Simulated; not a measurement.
# Se on Al(100), ontop start, 2x2 cell: work function, bands and core levels

Wanted: core-level shifts and unfolded surface bands for Se on Al(100), ontop start, 2x2 cell.

Calculated with an electronic-structure code; DFT, PBE, plane-wave PAW, default files, scalar-relativistic.

## Step 1: Set-up

The cell holds 5 atoms: 5 Al. Its edges and angles: a = 2.857 Å, b = 2.857 Å, c = 23.080 Å, α = 90.0°, β = 90.0°, γ = 90.0°. It derives from Al. Vacuum lies along c.

## Step 2: The clean face

The clean face is the reference for what the added atoms change.

File input.yaml:

```yaml
crystal:
  lattice:
    - [2.856711396, 0.0, 0.0]
    - [0.0, 2.856711396, 0.0]
    - [0.0, 0.0, 23.08]
  atoms:
    - { symbol: Al, position: [0.0, 0.0, 0.675043328] }
    - { symbol: Al, position: [0.5, 0.5, 0.587521664] }
    - { symbol: Al, position: [0.0, 0.0, 0.5] }
    - { symbol: Al, position: [0.5, 0.5, 0.412478336] }
    - { symbol: Al, position: [0.0, 0.0, 0.324956672] }
kpoints:
  mp_grid: { grid: [14, 14, 1] }
scf:
  occupations: { method: fermi_dirac, width: 0.05 }
  n_extra_bands: 12
hamiltonian:
  xc: pbe
  pseudopotentials: { kind: paw }
output:
  forces: true
  write_potential: true
  volumetric_format: []
  dos:
    projected: true
    de: 0.05
    e_range: [-30, 12]
    method: { smearing: { sigma: 0.1, scheme: gaussian } }
efield:
  axis: 3
  dipole_correction: true
relax:
  f_tol: 0.03
  max_steps: 50
  constraints: [{ sites: [2, 3, 4] }]
```

On the command line:

```sh
dft run input.yaml --threads 4 --pin off --max-ram 12288MiB --backend cpu --events-out ev --progress --plain --runs-dir out
```

Numbers of over 12 decimals in the logs are rounded to 6 here.

What it wrote:

```text
scf.n_extra_bands = 12 over 8 filled bands (N_el = 15.0): the run solves 20 bands
Engine: dft, aarch64-unknown-linux-gnu
Pseudopotentials: kind: paw
Pseudopotential: Al, paw, valence charge 3, recommended cutoff 420 eV (normal), Al.paw
Functional definition: PBE
  parameter kappa = 0.804
  parameter beta = 0.066725
  exchange = pbe_x(kappa = kappa, mu = beta*pi^2/3)
  correlation = pbe_c(beta = beta)
Crystal: 5 atoms, lattice volume = 188.351 Å³
Basis set: ecut = 420 eV, 3697 PW (Γ), exchange–correlation on 40×40×320 points (8 copies of the dense FFT grid, shifted against one another)
Bands: 20, of which v1, the nominal top of the filled ones, is band 8 counted from 1 (7 counted from 0)
Symmetry: 8 space group operations
k-points: 36 of 196
Non-local potential: Al, projectors of the file, l = 0: 2, l = 1: 2, l = 2: 1
PAW form: soft (Blöchl's): semilocal exchange-correlation on the pseudo side does not see the compensation charge
PAW one-centre angular grid: Al, 110 points (default); XC on 64 Gauss nodes
Initial density: superposition of atomic densities (neutral atoms: chi_scale 0, normalization atom), corrected by the library's trained network
Initial wavefunctions: pseudopotential atomic-orbital guess
Functional: x = pbe(κ = 0.804, μ = 0.219515), c = pbe(β = 0.066725)
SCF iter   1: F=—  HF=-2686.563468 eV  |F-HF|=—  |Δ(HF+E_count)|=         —  Δρ=1.00e-3  dr2=5.78e-3  ethr=1.77e-3  p=-0.000 e·Å  D=-1.46e-14 V/Å  ΔV_dip=0.00 eV  dr2_dipole=6.12e-7  V_vac-E_F(+/−)=4.17/4.17 eV  ⟨swp⟩=9.0  Hψ=5499  notcnv=0  defer=48
efield: sawtooth ramp at fractional position 0.9500 (placed from the atoms, in the widest stretch of the axis that holds none; the zero of the levels goes with the place), width 0.1000; the density the first Hamiltonian is built on has a dipole p = -0.000 e·Å; the dipole correction subtracts the counter field D = -1.46e-14 V/Å, which shifts the + side's vacuum level by +0.00 eV against the − side's; the planar-averaged density in the ramp window peaks in size at 1.2e-4 e/Å³
preconditioner: auto → LDOS  [metal: Δε(μ)=0.010 eV  Ē_g=8.641 eV  σ=0.050 eV  W_gap=0.05  n_scr=12 (ndim 8)  ℏωp=10.5 eV  f_vac=0.443  D(μ)=3.04/eV (n_scr^D=12)  β→1.0]
SCF iter   2: F=—  HF=-2686.563273 eV  |F-HF|=—  |Δ(HF+E_count)|=   1.95e-4  Δρ=3.86e-4  dr2=6.46e-4  ethr=3.85e-5  p=-0.000 e·Å  D=-7.08e-7 V/Å  ΔV_dip=0.00 eV  dr2_dipole=4.81e-7  V_vac-E_F(+/−)=4.29/4.29 eV  ⟨swp⟩=2.9  Hψ=1506  notcnv=0  defer=140
SCF iter   3: F=—  HF=-2686.563384 eV  |F-HF|=—  |Δ(HF+E_count)|=   1.11e-4  Δρ=1.05e-4  dr2=1.30e-4  ethr=4.31e-6  p=-0.000 e·Å  D=-2.58e-6 V/Å  ΔV_dip=0.00 eV  dr2_dipole=2.83e-8  V_vac-E_F(+/−)=4.29/4.29 eV  ⟨swp⟩=2.5  Hψ=892  notcnv=0  defer=140
iter 4 did not close the SCF: its close was put off for the readings that it lacked (scf_convergence_deferred on its scf_iter line)
SCF iter   4: F=-2686.563384 eV  HF=-2686.563380 eV  |F-HF|=4.02e-6  |Δ(HF+E_count)|=   3.75e-6  Δρ=3.29e-5  dr2=3.48e-6  ethr=8.69e-7  p=0.000 e·Å  D=7.74e-7 V/Å  ΔV_dip=-0.00 eV  dr2_dipole=1.32e-9  V_vac-E_F(+/−)=4.28/4.28 eV  ⟨swp⟩=2.3  Hψ=771  notcnv=0  defer=139
iter 5 did not close the SCF: its close was put off for the readings that it lacked (scf_convergence_deferred on its scf_iter line)
SCF iter   5: F=-2686.563385 eV  HF=-2686.563385 eV  |F-HF|=2.34e-7  |Δ(HF+E_count)|=   4.92e-6  Δρ=6.50e-6  dr2=1.37e-7  ethr=2.32e-8  p=0.000 e·Å  D=6.46e-8 V/Å  ΔV_dip=-0.00 eV  dr2_dipole=1.14e-10  V_vac-E_F(+/−)=4.28/4.28 eV  ⟨swp⟩=2.5  Hψ=993  notcnv=0  defer=139
SCF iter   6: F=-2686.563385 eV  HF=-2686.563385 eV  |F-HF|=5.95e-9  |Δ(HF+E_count)|=   2.63e-7  Δρ=1.50e-6  dr2=1.34e-8  ethr=9.15e-10  p=0.000 e·Å  D=3.14e-7 V/Å  ΔV_dip=-0.00 eV  dr2_dipole=5.69e-11  V_vac-E_F(+/−)=4.28/4.28 eV  ⟨swp⟩=13.4  Hψ=5200  notcnv=0
SCF 1 converged in 6 iterations: F = -2686.563385 eV  dr2 = 1.34e-8
  greatest PAW one-centre occupation: 0.476 electrons in one spin orbital (limit 2), on the Al atom at site 4 (counted from 0), in its partial waves of l = 0
relax step   1: F+E_penalty+E_count = -2686.56338523 eV  Δ(F+E_penalty+E_count) = +0.000e0 eV  max|allowed force component| = 7.741e-2 eV/Å  Δτ_max = 0.0000 Å  (6 SCF iters, dr2 threshold 2.25e-5 eV, accepted)
Initial density: handed on by an earlier stage of this run
Initial wavefunctions: those handed on with the density
iter 1 solved again at ethr=1.84e-4 eV; its pass at ethr=3.10e-3 eV (dr2=2.76e-2 eV) is discarded
SCF iter   1: F=—  HF=-2686.567429 eV  |F-HF|=—  |Δ(HF+E_count)|=         —  Δρ=9.74e-4  dr2=2.57e-2  ethr=1.84e-4  p=0.000 e·Å  D=3.10e-7 V/Å  ΔV_dip=-0.00 eV  dr2_dipole=6.62e-5  V_vac-E_F(+/−)=4.27/4.27 eV  ⟨swp⟩=2.0  Hψ=3077  notcnv=0  defer=165
efield: sawtooth ramp at fractional position 0.9500 (handed on by an earlier solve), width 0.1000; the density the first Hamiltonian is built on has a dipole p = 0.000 e·Å; the dipole correction subtracts the counter field D = 3.10e-7 V/Å, which shifts the + side's vacuum level by -0.00 eV against the − side's; the planar-averaged density in the ramp window peaks in size at 1.2e-6 e/Å³
preconditioner: auto → LDOS  [metal: Δε(μ)=0.017 eV  Ē_g=8.573 eV  σ=0.050 eV  W_gap=0.08  n_scr=12 (ndim 8)  ℏωp=10.5 eV  f_vac=0.437  D(μ)=3.34/eV (n_scr^D=12)  β→1.0]
SCF iter   2: F=—  HF=-2686.565454 eV  |F-HF|=—  |Δ(HF+E_count)|=   1.98e-3  Δρ=3.57e-4  dr2=1.93e-3  ethr=1.71e-4  p=0.000 e·Å  D=4.79e-4 V/Å  ΔV_dip=-0.01 eV  dr2_dipole=1.66e-4  V_vac-E_F(+/−)=4.28/4.29 eV  ⟨swp⟩=1.7  Hψ=616  notcnv=0  defer=165
SCF iter   3: F=—  HF=-2686.565228 eV  |F-HF|=—  |Δ(HF+E_count)|=   2.25e-4  Δρ=1.48e-4  dr2=2.77e-4  ethr=1.29e-5  p=0.001 e·Å  D=7.01e-4 V/Å  ΔV_dip=-0.02 eV  dr2_dipole=1.55e-5  V_vac-E_F(+/−)=4.27/4.29 eV  ⟨swp⟩=2.0  Hψ=888  notcnv=0  defer=165
SCF iter   4: F=—  HF=-2686.565211 eV  |F-HF|=—  |Δ(HF+E_count)|=   1.75e-5  Δρ=2.12e-5  dr2=3.01e-6  ethr=1.85e-6  p=0.001 e·Å  D=6.05e-4 V/Å  ΔV_dip=-0.01 eV  dr2_dipole=4.41e-8  V_vac-E_F(+/−)=4.27/4.29 eV  ⟨swp⟩=1.6  Hψ=613  notcnv=0  defer=165
SCF iter   5: F=—  HF=-2686.565542 eV  |F-HF|=—  |Δ(HF+E_count)|=   3.31e-4  Δρ=7.79e-6  dr2=4.04e-7  ethr=2.01e-8  p=0.001 e·Å  D=6.04e-4 V/Å  ΔV_dip=-0.01 eV  dr2_dipole=4.14e-8  V_vac-E_F(+/−)=4.27/4.29 eV  ⟨swp⟩=2.1  Hψ=932  notcnv=0  defer=165
SCF iter   6: F=-2686.565542 eV  HF=-2686.565542 eV  |F-HF|=7.24e-9  |Δ(HF+E_count)|=   1.49e-8  Δρ=1.95e-6  dr2=2.69e-8  ethr=6.67e-10  p=0.001 e·Å  D=6.12e-4 V/Å  ΔV_dip=-0.01 eV  dr2_dipole=1.06e-8  V_vac-E_F(+/−)=4.27/4.29 eV  ⟨swp⟩=15.1  Hψ=4861  notcnv=0
SCF 2 converged in 6 iterations: F = -2686.565542 eV  dr2 = 2.69e-8
  greatest PAW one-centre occupation: 0.477 electrons in one spin orbital (limit 2), on the Al atom at site 0 (counted from 0), in its partial waves of l = 0
relax step   2: F+E_penalty+E_count = -2686.56554158 eV  Δ(F+E_penalty+E_count) = -2.156e-3 eV  max|allowed force component| = 2.182e-2 eV/Å  Δτ_max = 0.0635 Å  (6 SCF iters, accepted)
NSCF: frozen V_eff on 36 k-points
the band table was solved once a step of the walk had ended and its energy, with any forces and stress, was formed, with the checks that follow a solve (6160 applications of the Hamiltonian). They found nothing against the state; the energy, forces and stress were not computed again (output.eigenvalues in the input reference)
WARN: The input density's exchange-correlation potential varies sharply where the density is thin. Do not read a vacuum level from v_tot or v_xc, or from such a field of the output density. On a cell that repeats whose density bears no net charge and no dipole along the vacuum's axis use v_es (v_loc + v_h of the components); under efield.dipole_correction with no amplitude use v_es + v_field, which holds any external [...]
SCF converged after 6 iterations
Free energy (F): -2686.565542 eV
Harris-Foulkes:  -2686.565542 eV  (|F-HF|=7.24e-9)
Internal energy: -2686.540505 eV  (E = F + TS)
E sigma→0 (E₀):  -2686.553023 eV
Entropy (-TS):   -0.025036 eV (-5.007 meV/atom)
Fermi energy:    1.121737 eV
Dipole field:    D = 0.000755 V/Å  (p = 0.000786 e·Å, saw-weighted, corrected)
Work function:   Φ+ = 4.2723 eV   Φ− = 4.2897 eV
Levels:          The Fermi level and band energies are counted from a zero that moves with the ramp; work functions are not
--- Per-component energies (eV) ---
  E_band       = -44.783108
  E_kinetic    = 108.490489
  E_local      = -2947.065158  (includes V_loc(G=0)·N_el)
  E_nonlocal   = 52.319272
  E_hartree    = 1450.174429
  E_xc         = -195.653782
  E_vxc        = -140.717444  (∫ρ·V_xc dr)
  E_paw        = -2336.479909  (= ΣΔE_a)
  E_vpaw       = -18.155421  (= ΣTr[D̂ρ^β])
  E_aug_tail   = -0.000011  (compensation charges beyond the density's cutoff)
  E_efield     = 0.000000  (sawtooth field / dipole correction)
  E_vefield    = -0.000208  (∫n·V_field dr)
  E_ewald      = 1181.674165
  E_smearing   = -0.025036  (= −TS)
  E_closure    = -0.000000  (closes the sum)
  Σ components = -2686.565542   (vs F -2686.565542, Δ=0.00e0)
--- Forces (eV/Å), atoms counted from 1 ---
  atom   1  Al    -0.00000000     0.00000000    -0.01418725
  atom   2  Al     0.00000000    -0.00000000     0.02182270
  atom   3  Al     0.00000000     0.00000000     0.08292747
  atom   4  Al    -0.00000000    -0.00000000    -0.00649635
  atom   5  Al    -0.00000000    -0.00000000    -0.08409900
  max |Σ_I F_I| component: 3.24e-5 eV/Å
--- Band table (eV; the first three rows and the last of 36) ---
  k-point 0: bands = [... 4 lower, -2.8504, -0.9852, 2.0760, 4.1664, 5.0401, 6.1710, 6.3111, 6.7111, ... 8 higher]
  k-point 1: bands = [... 4 lower, -2.7607, -0.8995, 2.1603, 4.2520, 5.0173, 5.1425, 5.8641, 6.2814, ... 8 higher]
  k-point 2: bands = [... 4 lower, -2.4922, -0.6429, 2.3760, 3.0957, 3.8695, 4.5609, 5.2711, 5.4119, ... 8 higher]
  k-point 35: bands = [... 4 lower, -0.1533, -0.0682, 0.6085, 0.7750, 0.7750, 1.0606, 2.1221, 2.4564, ... 8 higher]
--- Relaxed structure (2 steps of the walk, 2 accepted, 0 SCFs on fresh bases) ---
  F+E_penalty+E_count = -2686.56554158 eV   max|allowed force component| = 2.182e-2 eV/Å
  atoms:
    - { symbol: Al, position: [4.3180437505245866e-18, 0.0, 0.677794] }
    - { symbol: Al, position: [0.5, 0.5, 0.588761] }
    - { symbol: Al, position: [0.0, 0.0, 0.500000] }
    - { symbol: Al, position: [0.5, 0.5, 0.412478] }
    - { symbol: Al, position: [0.0, 0.0, 0.324957] }
```

The job ended after 7 s (4 threads of Arm Neoverse V1, shared host; peak memory 0.47 GiB).

The steps of the relaxation:

| step | energy less that of the first step (eV) | largest force component (eV/Å) |
| --- | --- | --- |
| 1 | 0.0000 | 0.0774 |
| 2 | -0.0022 | 0.0218 |

Forces are held to the 8 operations that the run works with; a distortion that breaks them can't arise in this run.

The atoms that moved most (Å):

| atom | dx | dy | dz | length |
| --- | --- | --- | --- | --- |
| Al1 | 0.000 | 0.000 | 0.063 | 0.063 |
| Al2 | 0.000 | 0.000 | 0.029 | 0.029 |

This step gave:

```
free energy                                    : -2686.5655 eV
energy at zero smearing                        : -2686.5530 eV
smearing term TS                               : 0.02504 eV
Fermi energy                                   : 1.122 eV
symmetry operations                            : 8
zero of energy                                 : Fermi level
share of occupied states in no projected shell : 0.015 of the occupied states in the window
DOS at the Fermi level                         : 3.269 states/eV/cell
work function, upper face                      : 4.274 eV
work function, lower face                      : 4.288 eV
```

This run's widths, added to any smearing of the DOS itself: Gaussian 0.6 eV, Lorentzian 0.05 eV plus 0.08 an eV of depth. Intensity against binding energy, zero at the Fermi level; values in % of the maximum within 13 eV:

| binding energy (eV) | 21.2 eV | 100 eV | 900 eV | 1486.7 eV | 8047.8 eV |
| --- | --- | --- | --- | --- | --- |
| -1.0 | 2.23 | 2.15 | 2.26 | 2.28 | 2.31 |
| -0.5 | 6.98 | 6.97 | 6.95 | 6.92 | 6.86 |
| 0.0 | 46.9 | 47.9 | 46.1 | 45.5 | 44.5 |
| 0.5 | 93.2 | 94.0 | 92.8 | 92.5 | 92.0 |
| 1.0 | 96.6 | 96.9 | 96.2 | 95.9 | 95.4 |
| 1.5 | 87.6 | 88.3 | 86.7 | 86.0 | 85.0 |
| 2.0 | 92.5 | 91.7 | 92.4 | 92.3 | 92.1 |
| 2.5 | 89.5 | 85.2 | 91.4 | 92.5 | 94.4 |
| 3.0 | 85.9 | 80.3 | 88.5 | 90.0 | 92.4 |
| 3.5 | 85.2 | 78.4 | 88.5 | 90.6 | 93.9 |
| 4.0 | 79.6 | 72.5 | 83.2 | 85.3 | 88.9 |
| 4.5 | 67.9 | 61.9 | 70.6 | 72.2 | 74.7 |
| 5.0 | 70.3 | 63.7 | 73.2 | 74.9 | 77.7 |
| 5.5 | 65.3 | 59.2 | 68.0 | 69.6 | 72.1 |
| 6.0 | 64.1 | 57.7 | 67.0 | 68.6 | 71.3 |
| 6.5 | 56.9 | 51.0 | 59.6 | 61.1 | 63.6 |
| 7.0 | 50.7 | 45.3 | 53.2 | 54.6 | 56.8 |
| 7.5 | 49.2 | 43.5 | 51.9 | 53.4 | 55.8 |
| 8.0 | 45.1 | 39.3 | 47.9 | 49.5 | 52.0 |
| 8.5 | 39.6 | 33.8 | 42.4 | 44.0 | 46.6 |
| 9.0 | 34.5 | 28.7 | 37.4 | 39.1 | 41.9 |
| 9.5 | 30.4 | 24.4 | 33.5 | 35.4 | 38.4 |
| 10.0 | 23.8 | 18.3 | 26.8 | 28.6 | 31.5 |
| 10.5 | 16.6 | 12.3 | 19.1 | 20.6 | 23.1 |
| 11.0 | 9.41 | 6.90 | 10.8 | 11.7 | 13.1 |
| 11.5 | - | 3.68 | 5.50 | 5.89 | 6.54 |
| 12.0 | - | 2.31 | 3.29 | 3.50 | 3.85 |

Maxima picked by a test of local sharpness, so broad peaks and shoulders can be missing; peaks within 0.45 eV of a curve's cut are left out. Valence peaks, by row:

| photon energy (eV) | binding energy (eV) | height (% of the maximum within 13 eV) | main shell | its share (%) |
| --- | --- | --- | --- | --- |
| 21.2 | 5 | 70.38 | Al 3s | 65.74 |
| 21.2 | 1.85 | 93.66 | Al 3s | 58.14 |
| 21.2 | 0.8 | 100 | Al 3s | 58.46 |
| 100 | 5 | 63.81 | Al 3p | 54.98 |
| 100 | 1.85 | 93.5 | Al 3p | 63.46 |
| 100 | 0.75 | 100 | Al 3p | 64.22 |
| 900 | 6 | 67.05 | Al 3s | 77.95 |
| 900 | 5 | 73.32 | Al 3s | 77.66 |
| 900 | 3.3 | 88.92 | Al 3s | 76.93 |
| 900 | 2.5 | 91.44 | Al 3s | 75.55 |
| 900 | 1.85 | 93.18 | Al 3s | 71.72 |
| 900 | 0.75 | 100 | Al 3s | 72.28 |
| 1487 | 6 | 68.71 | Al 3s | 85.28 |
| 1487 | 5 | 75.03 | Al 3s | 85.07 |
| 1487 | 3.35 | 90.73 | Al 3s | 84.67 |
| 1487 | 2.5 | 92.61 | Al 3s | 83.54 |
| 1487 | 1.9 | 92.89 | Al 3s | 80.79 |
| 1487 | 0.75 | 100 | Al 3s | 81.14 |
| 8048 | 6 | 71.35 | Al 3s | 96.99 |
| 8048 | 5 | 77.75 | Al 3s | 96.94 |
| 8048 | 3.55 | 93.88 | Al 3s | 96.97 |
| 8048 | 2.55 | 94.56 | Al 3s | 96.61 |
| 8048 | 1.9 | 92.33 | Al 3s | 95.91 |
| 8048 | 0.75 | 100 | Al 3s | 96.02 |

The planar mean, electrostatic potential oscillates, so the rows of the table below give means over windows of 2.02 Å about each position, cut where the curve ends. Its maxima inside the range that stand out by 2 % of the span (Å: eV): 8.5: -2.07, 10.5: -2.07, 12.5: -1.86, 14.6: -1.86. Its minima: 7.5: -5.87, 9.5: -6.07, 11.5: -6.08, 13.6: -6.05, 15.6: -5.87.

From the Fermi level. The planar mean, electrostatic potential by z; means over each step:

| z (Å) | planar mean, electrostatic potential (eV) |
| --- | --- |
| 1.01 | 4.29 |
| 3.03 | 4.29 |
| 5.05 | 4.03 |
| 7.07 | -3.08 |
| 9.09 | -4.63 |
| 11.11 | -4.64 |
| 13.13 | -4.53 |
| 15.15 | -4.38 |
| 17.17 | 2.00 |
| 19.19 | 4.26 |
| 21.21 | 4.27 |

Recipe: projected DOS times atomic cross section and asymmetry factor (unpolarised light, 90° from the beam), occupied states only, Fermi edge at 300 K, a Lorentzian width of 0.05 eV growing by 0.08 eV per eV of binding energy, and a resolution of 0.6 eV. Each atom is damped by exp[−depth/(λ cos θ)], θ = 45° from the normal, λ from the universal curve. Curves are cut 10 eV under the photon energy, above any shell that the free atom's threshold puts out of reach, or at the lower edge of the window: 11.2 eV at 21.2 eV, 12.5 eV at 100 eV, 12.5 eV at 900 eV, 12.5 eV at 1486.7 eV and 12.5 eV at 8047.8 eV. Matrix elements of the solid and inelastic losses aren't modelled, nor non-dipole terms, which matter above 3 keV.

How the area divides among the shells (%):

| shell | 21.2 eV | 100 eV | 900 eV | 1486.7 eV | 8047.8 eV |
| --- | --- | --- | --- | --- | --- |
| Al 3s | 64.1 | 42.5 | 76.6 | 84.3 | 96.8 |
| Al 3p | 35.9 | 57.5 | 23.4 | 15.7 | 3.2 |

Cross sections used, in Mb an electron:

| shell | 21.2 eV | 100 eV | 900 eV | 1486.7 eV | 8047.8 eV |
| --- | --- | --- | --- | --- | --- |
| Al 3s | 0.15 | 0.053 | 0.0011 | 3.5e-4 | 4.3e-6 |
| Al 3p | 0.070 | 0.040 | 1.9e-4 | 4.0e-5 | 1.0e-7 |

At the Fermi level the DOS is 3.27 states/eV a cell, and on the broadened curves Al 3p holds 72 % of the total there.

[end of part 1 of 5]

[Logs are printed without paths, hosts, clocks, repeated set-up lines and the standing remarks that a program may print on its own settings, such as how far it seeks lower states.]

[Hosts, paths, dates, database ids (printed as entryN), source tags and the programs' standing remarks are cut or masked in the printed files.]

[Maps of the electrostatic potential energy from the program leave out the sawtooth potential of an applied field or a dipole correction, so their vacuum need not be flat; work functions include it.]
